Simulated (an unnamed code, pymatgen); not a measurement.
# An unknown phase: cell and symmetry from its lines

Radiation: neutrons of λ = 1.594 Å (absorption by Ir left out). One phase. It contains Ir and P.

Simulated with pymatgen: kinematic powder neutron diffraction, constant wavelength, bound coherent scattering lengths of natural elements, Lorentz factor 1/(sin² θ cos θ), nuclear scattering alone; no thermal factor. Listed are lines of intensity 2 or more between 10° and 150°.

| 2θ (°) | I |
| --- | --- |
| 32.540 | 19.3 |
| 37.750 | 91.2 |
| 54.452 | 97.1 |
| 64.887 | 18.0 |
| 68.156 | 46.3 |
| 80.632 | 28.3 |
| 89.668 | 12.4 |
| 92.667 | 100.0 |
| 104.823 | 94.3 |
| 114.382 | 15.2 |
| 132.412 | 53.5 |
| 146.246 | 32.9 |

Q: What are the crystal system, the lattice parameters and the possible space groups?

Take 1/d² = (2 sin θ/λ)² for each line. The values are whole multiples N of one number, 0.041189 Å⁻², so the metric is cubic with N = h² + k² + l².

```
 2θ (°)  1/d² (Å⁻²)   N       hkl  a = d√N (Å)
 32.540     0.12357   3       111       4.9273
 37.750     0.16476   4       200       4.9273
 54.452     0.32951   8       220       4.9273
 64.887     0.45308  11       311       4.9273
 68.156     0.49426  12       222       4.9273
 80.632     0.65902  16       400       4.9273
 89.668     0.78258  19       331       4.9273
 92.667     0.82377  20       420       4.9273
104.823     0.98852  24       422       4.9273
114.382     1.11209  27  511, 333       4.9273
132.412     1.31804  32       440       4.9273
146.246     1.44160  35       531       4.9273
```

Cell: a = 4.9273 Å; volume 119.6 Å³.

All indices obey h, k, l all odd or all even, so the lattice is face-centred (F). The space group sets no further condition on zones or rows. Absences alone leave F23, Fm-3, F432, F-43m and Fm-3m; intensities must choose among them.

The lines alone don't give the cell's content. In the model, 4 formula units of PIr fill the cell, 15.0 Å³ a site, density 12.39 g/cm³.

The structure behind the pattern is PIr in Fm-3m (no. 225):

```
site  atom    x  y  z
  4a    Ir    0  0  0
  4b     P  1/2  0  0
```

A made-up structure: cell and coordinates come from a PBE relaxation of a made-up starting structure.

Wall times of the underlying runs (PIr), all on 4 threads of Arm Neoverse V2, shared host:

| program | run | level | atoms | k-mesh | cutoff | wall time |
| --- | --- | --- | --- | --- | --- | --- |
| pymatgen | neutron powder pattern | – | – | – | – | 1.7 s |
| unnamed code | cell relaxation | PBE | 2 | 9×9×9 | 420 eV | 3 s |

[Logs are printed without paths, hosts, clocks, repeated set-up lines and the standing remarks that a program may print on its own settings, such as how far it seeks lower states.]

[A formula made up here can match a known compound.]
